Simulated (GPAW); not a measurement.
### 1T-CrSSe monolayer: simulated STM images

The cell holds 3 atoms: 1 Se, 1 Cr and 1 S. Cell: a = 3.380 Å, b = 3.380 Å, c = 20.866 Å, α = 90.0°, β = 90.0°, γ = 120.0°. Vacuum lies along c.

```xyz
3
Lattice="3.3796 0.0000 0.0000 -1.6898 2.9269 0.0000 0.0000 0.0000 20.8664" Properties=species:S:1:pos:R:3
Se    1.6898    0.9756    9.0000
Cr    0.0000    0.0000   10.6113
S     0.0000    1.9512   11.8664
```

```yaml
method: GPAW, PAW setups; slab in vacuum (and 1 further level or step)
program: GPAW 26.7.0
settings_of_one_run: mode pw, cutoff 400 eV, PBE, k mesh (12, 12), fermi-dirac smearing, smearing width 0.05 eV, nbands 160, dipole on, probe 6.8 Å, height 3.5 Å, vac 9 Å, STM (-0.5, 0.5) V, collinear spin, starting moments 0 3 0 μB
cost: 3 runs, 14 min in all on 1 thread of Intel Xeon Platinum 8488C (Sapphire Rapids), shared host (the runs of this entry)
notes: The images are of Tersoff-Hamann type: an s-wave tip, no tip-sample forces, heights closer than in a microscope. The relaxation of atoms and cell ran in a fully periodic cell without the dipole layer, so the atoms of this polar layer felt a small spurious field. One magnetic start was tried; another order may lie lower. The layer’s cell and atoms come from the relaxation; spin-orbit coupling and temperature are left out.
work_function_upper_and_lower_face: 5.819 and 5.597 eV
dipole_along_the_normal: -0.0120 e Å
corrugation_at_minus_0p5_v: 0.256 Å
corrugation_at_0p5_v: 0.187 Å
```

The corrugation at constant current is largest at -0.5 V, where the tip height varies by 0.26 Å over the cell. Negative sample bias images filled states, positive bias empty ones. The two faces differ by 0.22 eV, the step that the slab's dipole makes (e p/(ε0 A) gives 0.22 eV), so the dipole layer is needed.

[Logs are printed without paths, hosts, clocks, repeated set-up lines and the standing remarks that a program may print on its own settings, such as how far it seeks lower states.]

[Hosts, paths, dates, database ids (printed as entryN), source tags and the programs' standing remarks are cut or masked in the printed files.]
